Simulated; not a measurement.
# blue phosphorene 5 layers, AA': dipole of the cell against applied field, fitted and tested on a withheld row

System: blue phosphorene 5 layers, AA', 10 P in the cell. Cell as run: a = 3.248, b = 3.248, c = 39.855 Å, angles 90.0, 90.0, 120.0°, 10 atoms. From the study “5-layer blue phosphorene (AA') in a perpendicular field”.

Method: plane-wave DFT, PBE-D3(BJ), built-in PAW; response to a field along the normal, atoms held. The program's warnings: xc potential rough in thin density. Semilocal functionals give gaps that are too small, and excitons are not included.

The table, with one value held back:

```
applied field (V/Å)  dipole of the cell (e·Å)
               -0.1                   -0.0957
                  0                    0.0000
                0.1                    0.0957
                0.2                         ?
                0.3                    0.2950
```

**Question.** Choose a law, fit it, and give the withheld dipole of the cell (applied field = 0.2 V/Å).

**Law.** In a weak field the induced dipole is proportional to the field, so the points should lie on a straight line whose intercept is the permanent dipole. In symbols, p = c0 + c1 F, with dipole of the cell in e·Å.

**Fit.** Least squares on 4 rows: the means are 0.075 for F and 0.07375 for the value; the sums about the means are Sxx = 0.0875 and Sxy = 0.085515. So c1 = Sxy/Sxx = 0.977314 and c0 = 0.07375 − c1 × 0.075 = 4.5143e-4.

```
applied field (V/Å)  computed       fit  computed − fit
               -0.1   -0.0957  -0.09728         0.00158
                  0    0.0000   0.00045        -0.00045
                0.1    0.0957   0.09818        -0.00248
                0.3    0.2950   0.29365         0.00135
```

The slope, 0.977 e Å²/V, is the response of the cell; times 14.40 eV Å it is a polarisability volume α of 14.1 Å³. Over the cell's area of 9.136 Å², 4πα/A = 19.4 Å, which in a slab model is d (1 − 1/ε).

**Prediction.** At applied field = 0.2 V/Å the law predicts 0.19591 e·Å. The computed value is 0.1915 e·Å, 0.00441 below the prediction (2.3 % of it). The row lies between fitted rows, so this is an interpolation. The miss is 2.7 times the rms residual of the fit, 0.00164.

Measured cost of this study's runs, whether or not they are used above (PBE-D3(BJ), P, 10 atoms, k-mesh 18×18×1, cutoff 420 eV), all on 2 threads of Arm Neoverse V2, shared host:

| run | runs | wall time |
| --- | --- | --- |
| SCF, bands and DOS | 1 | 42 s |
| SCF and bands | 4 | 43 to 48 s each |

[Logs are printed without paths, hosts, clocks, repeated set-up lines and the standing remarks that a program may print on its own settings, such as how far it seeks lower states.]

[Hosts, paths, dates, database ids (printed as entryN), source tags and the programs' standing remarks are cut or masked in the printed files.]

[Maps of the electrostatic potential energy from the program leave out the sawtooth potential of an applied field or a dipole correction, so their vacuum need not be flat; planar profiles and work functions include it.]
